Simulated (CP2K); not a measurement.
# Core excitations of quinoline, part 2 of 3

Where do the core excitations of quinoline lie (C K edge), and which settings decide that?

CP2K 2026.2; core excitations of quinoline by linear-response TDDFT with core-valence separation.

So far. Step 2 (Relaxing the start structure): The optimisation converged. Bond lengths (Å): C1–C2 1.417, C1–C10 1.380, C2–C3 1.380, C3–C4 1.420, C4–N5 1.370, C4–C9 1.436, N5–C6 1.325, C6–C7 1.418, C7–C8 1.378, C8–C9 1.418, C9–C10 1.420, C–H 1.089 to 1.094.

**4. GW2X correction, C K edge**

Level of this step: core excitations by linear-response TDDFT with core-valence separation, all-electron GAPW, PBEh(45%), GW2X correction of the core level (CP2K).

Changed: GW2X switched on. The orbitals of the earlier run with this functional and basis are copied in, so most of the SCF is skipped.

The input, run.inp:

```
&GLOBAL
  PROJECT mol
  RUN_TYPE ENERGY
  PRINT_LEVEL LOW
  PREFERRED_DIAG_LIBRARY SCALAPACK
&END GLOBAL
&FORCE_EVAL
  &DFT
    BASIS_SET_FILE_NAME EMSL_BASIS_SETS
    POTENTIAL_FILE_NAME POTENTIAL
    AUTO_BASIS RI_XAS MEDIUM
    CHARGE 0
    &MGRID
      CUTOFF 300
      REL_CUTOFF 50
      NGRIDS 5
    &END MGRID
    &QS
      METHOD GAPW
    &END QS
    &POISSON
      PERIODIC NONE
      PSOLVER WAVELET
    &END POISSON
    &SCF
      SCF_GUESS RESTART
      EPS_SCF 1.0E-07
      MAX_SCF 60
    &END SCF
    &XC
      &XC_FUNCTIONAL
        &HYB_GGA_XC_PBEH
          _BETA 0.45
        &END HYB_GGA_XC_PBEH
      &END XC_FUNCTIONAL
      &HF
        FRACTION 0.45
        &MEMORY
          MAX_MEMORY 6000
        &END MEMORY
      &END HF
    &END XC
    &XAS_TDP
      &DONOR_STATES
        DEFINE_EXCITED BY_INDEX
        ATOM_LIST 1 2 3 4 6 7
        STATE_TYPES 1s 1s 1s 1s 1s 1s
        N_SEARCH 10
        LOCALIZE
      &END DONOR_STATES
      TAMM_DANCOFF T
      N_EXCITED 30
      GRID C 150 200
      &KERNEL
        RI_REGION 3
        &XC_FUNCTIONAL
          &HYB_GGA_XC_PBEH
            _BETA 0.45
          &END HYB_GGA_XC_PBEH
        &END XC_FUNCTIONAL
        &EXACT_EXCHANGE
          FRACTION 0.45
        &END EXACT_EXCHANGE
      &END KERNEL
      &GW2X
      &END GW2X
    &END XAS_TDP
    &LOCALIZE
    &END LOCALIZE
  &END DFT
  &SUBSYS
    &CELL
      ABC 16 16 16
      PERIODIC NONE
    &END CELL
    &TOPOLOGY
      &CENTER_COORDINATES
      &END CENTER_COORDINATES
    &END TOPOLOGY
    &COORD
      C     2.095093    1.181612   -0.227648
      C     2.455916   -0.070907    0.329264
      C     1.493259   -1.021666    0.601277
      C     0.125442   -0.759436    0.326044
      N    -0.794829   -1.735034    0.607800
      C    -2.065769   -1.469180    0.342644
      C    -2.531106   -0.248060   -0.208635
      C    -1.615931    0.741974   -0.494702
      C    -0.240885    0.511254   -0.234809
      C     0.773476    1.468321   -0.503133
      H     2.869142    1.919212   -0.438969
      H     3.503941   -0.281773    0.542793
      H     1.746358   -1.992249    1.026835
      H    -2.780254   -2.264194    0.575224
      H    -3.595361   -0.109378   -0.395284
      H    -1.930747    1.697762   -0.916949
      H     0.492255    2.431741   -0.931752
    &END COORD
    &KIND C
      BASIS_SET aug-cc-pVDZ
      POTENTIAL ALL
    &END KIND
    &KIND N
      BASIS_SET aug-cc-pVDZ
      POTENTIAL ALL
    &END KIND
    &KIND H
      BASIS_SET aug-cc-pVDZ
      POTENTIAL ALL
    &END KIND
  &END SUBSYS
&END FORCE_EVAL
```

Started as:

```sh
$ OMP_NUM_THREADS=2 cp2k.psmp -i run.inp -o run.out
```

Numbers of over 12 decimals in the logs are rounded to 6 here.

Output:

```text
 [... SCF ...]
 Total energy:                                              -401.536435
 [...]
  # Start of calculations for donor state of type 1s for atom   4 of kind C
    The following localized MO(s) have been associated with the donor state(s)
    based on the overlap with the components of a minimal STO basis:
                                             Spin   MO index     overlap(sum)
                                                1          3          0.96778
    The next best overlap for spin 1 is 0.00000 for MO with index    1
    Mulliken population analysis retricted to the associated MO(s) yields:
                                                  Spin  MO index     charge
                                                     1         3      0.965
    - GW2X correction for donor MO with spin  1 and MO index    3:
                             iteration                convergence (eV)
                                     1                       11.262489
                                     2                        2.266970
                                     3                        0.034367
                                     4                        0.000007
      Final GW2X shift for this donor MO (eV):   5.536487
    Calculations done:
    First singlet XAS excitation energy (eV):                287.740860
    Ionization potentials for XPS (GW2X):                    292.658271
  # Start of calculations for donor state of type 1s for atom   7 of kind C
    The following localized MO(s) have been associated with the donor state(s)
    based on the overlap with the components of a minimal STO basis:
                                             Spin   MO index     overlap(sum)
                                                1          6          0.97587
    The next best overlap for spin 1 is 0.00000 for MO with index    1
    Mulliken population analysis retricted to the associated MO(s) yields:
                                                  Spin  MO index     charge
                                                     1         6      0.974
    - GW2X correction for donor MO with spin  1 and MO index    6:
                             iteration                convergence (eV)
[...]
Final GW2X shift for this donor MO (eV):   5.697004
    Calculations done:
    First singlet XAS excitation energy (eV):                286.901917
    Ionization potentials for XPS (GW2X):                    292.084038
  # Computing the RI 3-center Exchange integrals for batch    2(/   3) of 2 atoms of kind: C
  # Start of calculations for donor state of type 1s for atom   3 of kind C
    The following localized MO(s) have been associated with the donor state(s)
    based on the overlap with the components of a minimal STO basis:
                                             Spin   MO index     overlap(sum)
[...]
The following localized MO(s) have been associated with the donor state(s)
    based on the overlap with the components of a minimal STO basis:
                                             Spin   MO index     overlap(sum)
[...]
The next best overlap for spin 1 is 0.00000 for MO with index    1
    Mulliken population analysis retricted to the associated MO(s) yields:
                                                  Spin  MO index     charge
[...]
- GW2X correction for donor MO with spin  1 and MO index    2:
                             iteration                convergence (eV)
[...]
Final GW2X shift for this donor MO (eV):   5.667078
    Calculations done:
    First singlet XAS excitation energy (eV):                287.169152
    Ionization potentials for XPS (GW2X):                    292.800637
  # Computing the RI 3-center Exchange integrals for batch    3(/   3) of 2 atoms of kind: C
  # Start of calculations for donor state of type 1s for atom   1 of kind C
    The following localized MO(s) have been associated with the donor state(s)
    based on the overlap with the components of a minimal STO basis:
                                             Spin   MO index     overlap(sum)
[...]
The next best overlap for spin 1 is 0.00000 for MO with index    1
    Mulliken population analysis retricted to the associated MO(s) yields:
                                                  Spin  MO index     charge
[...]
- GW2X correction for donor MO with spin  1 and MO index    9:
                             iteration                convergence (eV)
[...]
Final GW2X shift for this donor MO (eV):   5.688517
    Calculations done:
    First singlet XAS excitation energy (eV):                286.953067
    Ionization potentials for XPS (GW2X):                    291.995247
  # Start of calculations for donor state of type 1s for atom   2 of kind C
    The following localized MO(s) have been associated with the donor state(s)
    based on the overlap with the components of a minimal STO basis:
                                             Spin   MO index     overlap(sum)
                                                1          8          0.97623
    The next best overlap for spin 1 is 0.00000 for MO with index    1
    Mulliken population analysis retricted to the associated MO(s) yields:
                                                  Spin  MO index     charge
                                                     1         8      0.974
    - GW2X correction for donor MO with spin  1 and MO index    8:
                             iteration                convergence (eV)
[...]
3                        0.041020
                                     4                        0.000010
      Final GW2X shift for this donor MO (eV):   5.677004
    Calculations done:
    First singlet XAS excitation energy (eV):                286.870883
    Ionization potentials for XPS (GW2X):                    291.990092
  !===========================================================================!
  !     End of TDDFPT driven X-rays absorption spectroscopy calculations      !
  !===========================================================================!
 ENERGY| Total FORCE_EVAL ( QS ) energy [hartree]           -399.368402
```

Wall time 2.1 min (2 threads of Arm Neoverse V1, shared host); peak memory 6 GiB.

The closing ENERGY line (-399.368 Ha) differs from the SCF total energy (-401.536 Ha); it is printed after the GW2X step and isn't used here.

Against PBEh(45%) in aug-cc-pVDZ, the leading lines move by +5.69 eV (C1, to 286.95), +5.68 eV (C2, to 286.87), +5.69 eV (C3, to 286.55), +5.54 eV (C4, to 287.74), +5.67 eV (C6, to 287.17) and +5.70 eV (C7, to 286.90).

```csv
atom,GW2X shift (eV),core ionisation energy (eV),leading line (eV),term value (eV)
C1,5.69,292.00,286.95,5.05
C2,5.68,291.99,286.87,5.12
C3,5.68,291.81,286.55,5.26
C4,5.54,292.66,287.74,4.92
C6,5.67,292.80,287.17,5.63
C7,5.70,292.08,286.90,5.18
```

**5. Another basis, C K edge**

Changed: basis from aug-cc-pVDZ to 6-311G**.

The input, run.inp:

```
&GLOBAL
  PROJECT mol
  RUN_TYPE ENERGY
  PRINT_LEVEL LOW
  PREFERRED_DIAG_LIBRARY SCALAPACK
&END GLOBAL
&FORCE_EVAL
  &DFT
    BASIS_SET_FILE_NAME EMSL_BASIS_SETS
    POTENTIAL_FILE_NAME POTENTIAL
    AUTO_BASIS RI_XAS MEDIUM
    CHARGE 0
    &MGRID
      CUTOFF 300
      REL_CUTOFF 50
      NGRIDS 5
    &END MGRID
    &QS
      METHOD GAPW
    &END QS
    &POISSON
      PERIODIC NONE
      PSOLVER WAVELET
    &END POISSON
    &SCF
      SCF_GUESS ATOMIC
      EPS_SCF 1.0E-07
      MAX_SCF 60
    &END SCF
    &XC
      &XC_FUNCTIONAL
        &HYB_GGA_XC_PBEH
          _BETA 0.45
        &END HYB_GGA_XC_PBEH
      &END XC_FUNCTIONAL
      &HF
        FRACTION 0.45
        &MEMORY
          MAX_MEMORY 6000
        &END MEMORY
      &END HF
    &END XC
    &XAS_TDP
      &DONOR_STATES
        DEFINE_EXCITED BY_INDEX
        ATOM_LIST 1 2 3 4 6 7
        STATE_TYPES 1s 1s 1s 1s 1s 1s
        N_SEARCH 10
        LOCALIZE
      &END DONOR_STATES
      TAMM_DANCOFF T
      N_EXCITED 30
      GRID C 150 200
      &KERNEL
        RI_REGION 3
        &XC_FUNCTIONAL
          &HYB_GGA_XC_PBEH
            _BETA 0.45
          &END HYB_GGA_XC_PBEH
        &END XC_FUNCTIONAL
        &EXACT_EXCHANGE
          FRACTION 0.45
        &END EXACT_EXCHANGE
      &END KERNEL
    &END XAS_TDP
    &LOCALIZE
    &END LOCALIZE
  &END DFT
  &SUBSYS
    &CELL
      ABC 16 16 16
      PERIODIC NONE
    &END CELL
    &TOPOLOGY
      &CENTER_COORDINATES
      &END CENTER_COORDINATES
    &END TOPOLOGY
    &COORD
      C     2.095093    1.181612   -0.227648
      C     2.455916   -0.070907    0.329264
      C     1.493259   -1.021666    0.601277
      C     0.125442   -0.759436    0.326044
      N    -0.794829   -1.735034    0.607800
      C    -2.065769   -1.469180    0.342644
      C    -2.531106   -0.248060   -0.208635
      C    -1.615931    0.741974   -0.494702
      C    -0.240885    0.511254   -0.234809
      C     0.773476    1.468321   -0.503133
      H     2.869142    1.919212   -0.438969
      H     3.503941   -0.281773    0.542793
      H     1.746358   -1.992249    1.026835
      H    -2.780254   -2.264194    0.575224
      H    -3.595361   -0.109378   -0.395284
      H    -1.930747    1.697762   -0.916949
      H     0.492255    2.431741   -0.931752
    &END COORD
    &KIND C
      BASIS_SET 6-311G**
      POTENTIAL ALL
    &END KIND
    &KIND N
      BASIS_SET 6-311G**
      POTENTIAL ALL
    &END KIND
    &KIND H
      BASIS_SET 6-311G**
      POTENTIAL ALL
    &END KIND
  &END SUBSYS
&END FORCE_EVAL
```

Output:

```text
 [... SCF ...]
 Total energy:                                              -401.570398
 [...]
  # Start of calculations for donor state of type 1s for atom   4 of kind C
    The following localized MO(s) have been associated with the donor state(s)
    based on the overlap with the components of a minimal STO basis:
                                             Spin   MO index     overlap(sum)
                                                1          2          0.99869
[...]
Mulliken population analysis retricted to the associated MO(s) yields:
                                                  Spin  MO index     charge
                                                     1         9      1.000
    Calculations done:
    First singlet XAS excitation energy (eV):                280.942296
  !===========================================================================!
  !     End of TDDFPT driven X-rays absorption spectroscopy calculations      !
  !===========================================================================!
 ENERGY| Total FORCE_EVAL ( QS ) energy [hartree]           -401.570398
```

The job ended after 2.2 min (2 threads; peak memory 3 GiB).

Against PBEh(45%) in aug-cc-pVDZ, the leading lines move by -0.25 eV (C1, to 281.01), -0.25 eV (C2, to 280.94), -0.19 eV (C3, to 280.67), -0.15 eV (C4, to 282.05), -0.26 eV (C6, to 281.24) and -0.24 eV (C7, to 280.96).

```csv
atom,energy (eV),states,"strength, one atom"
C1 (bonded to 2 C and H),281.01,1,0.0490
,282.79,1,0.0044
,284.66,1,0.0210
,286.65,2,0.0075
C2 (bonded to 2 C and H),280.94,1,0.0494
,282.87,1,0.0040
,284.73,1,0.0212
,286.60,1,0.0075
C3 (bonded to 2 C and H),280.67,1,0.0478
,283.94,1,0.0056
,284.97,1,0.0209
,286.47,1,0.0035
C4 (bonded to 2 C and N),282.05,1,0.0545
,282.97,1,0.0028
,284.45,1,0.0018
,287.32,1,0.0054
"C6 (bonded to C, N and H)",281.24,1,0.0534
,283.57,1,0.0055
,285.72,1,0.0235
,287.36,1,0.0065
C7 (bonded to 2 C and H),280.96,1,0.0444
,282.68,1,0.0076
,284.67,1,0.0220
,286.57,1,0.0081
```

[end of part 2 of 3]

[Banner, clock and machine lines of the logs are left out without a mark of their own.]

[Logs are printed without paths, hosts, clocks, repeated set-up lines and the standing remarks that a program may print on its own settings, such as how far it seeks lower states.]

[Hosts, paths, dates, database ids (printed as entryN), source tags and the programs' standing remarks are cut or masked in the printed files.]
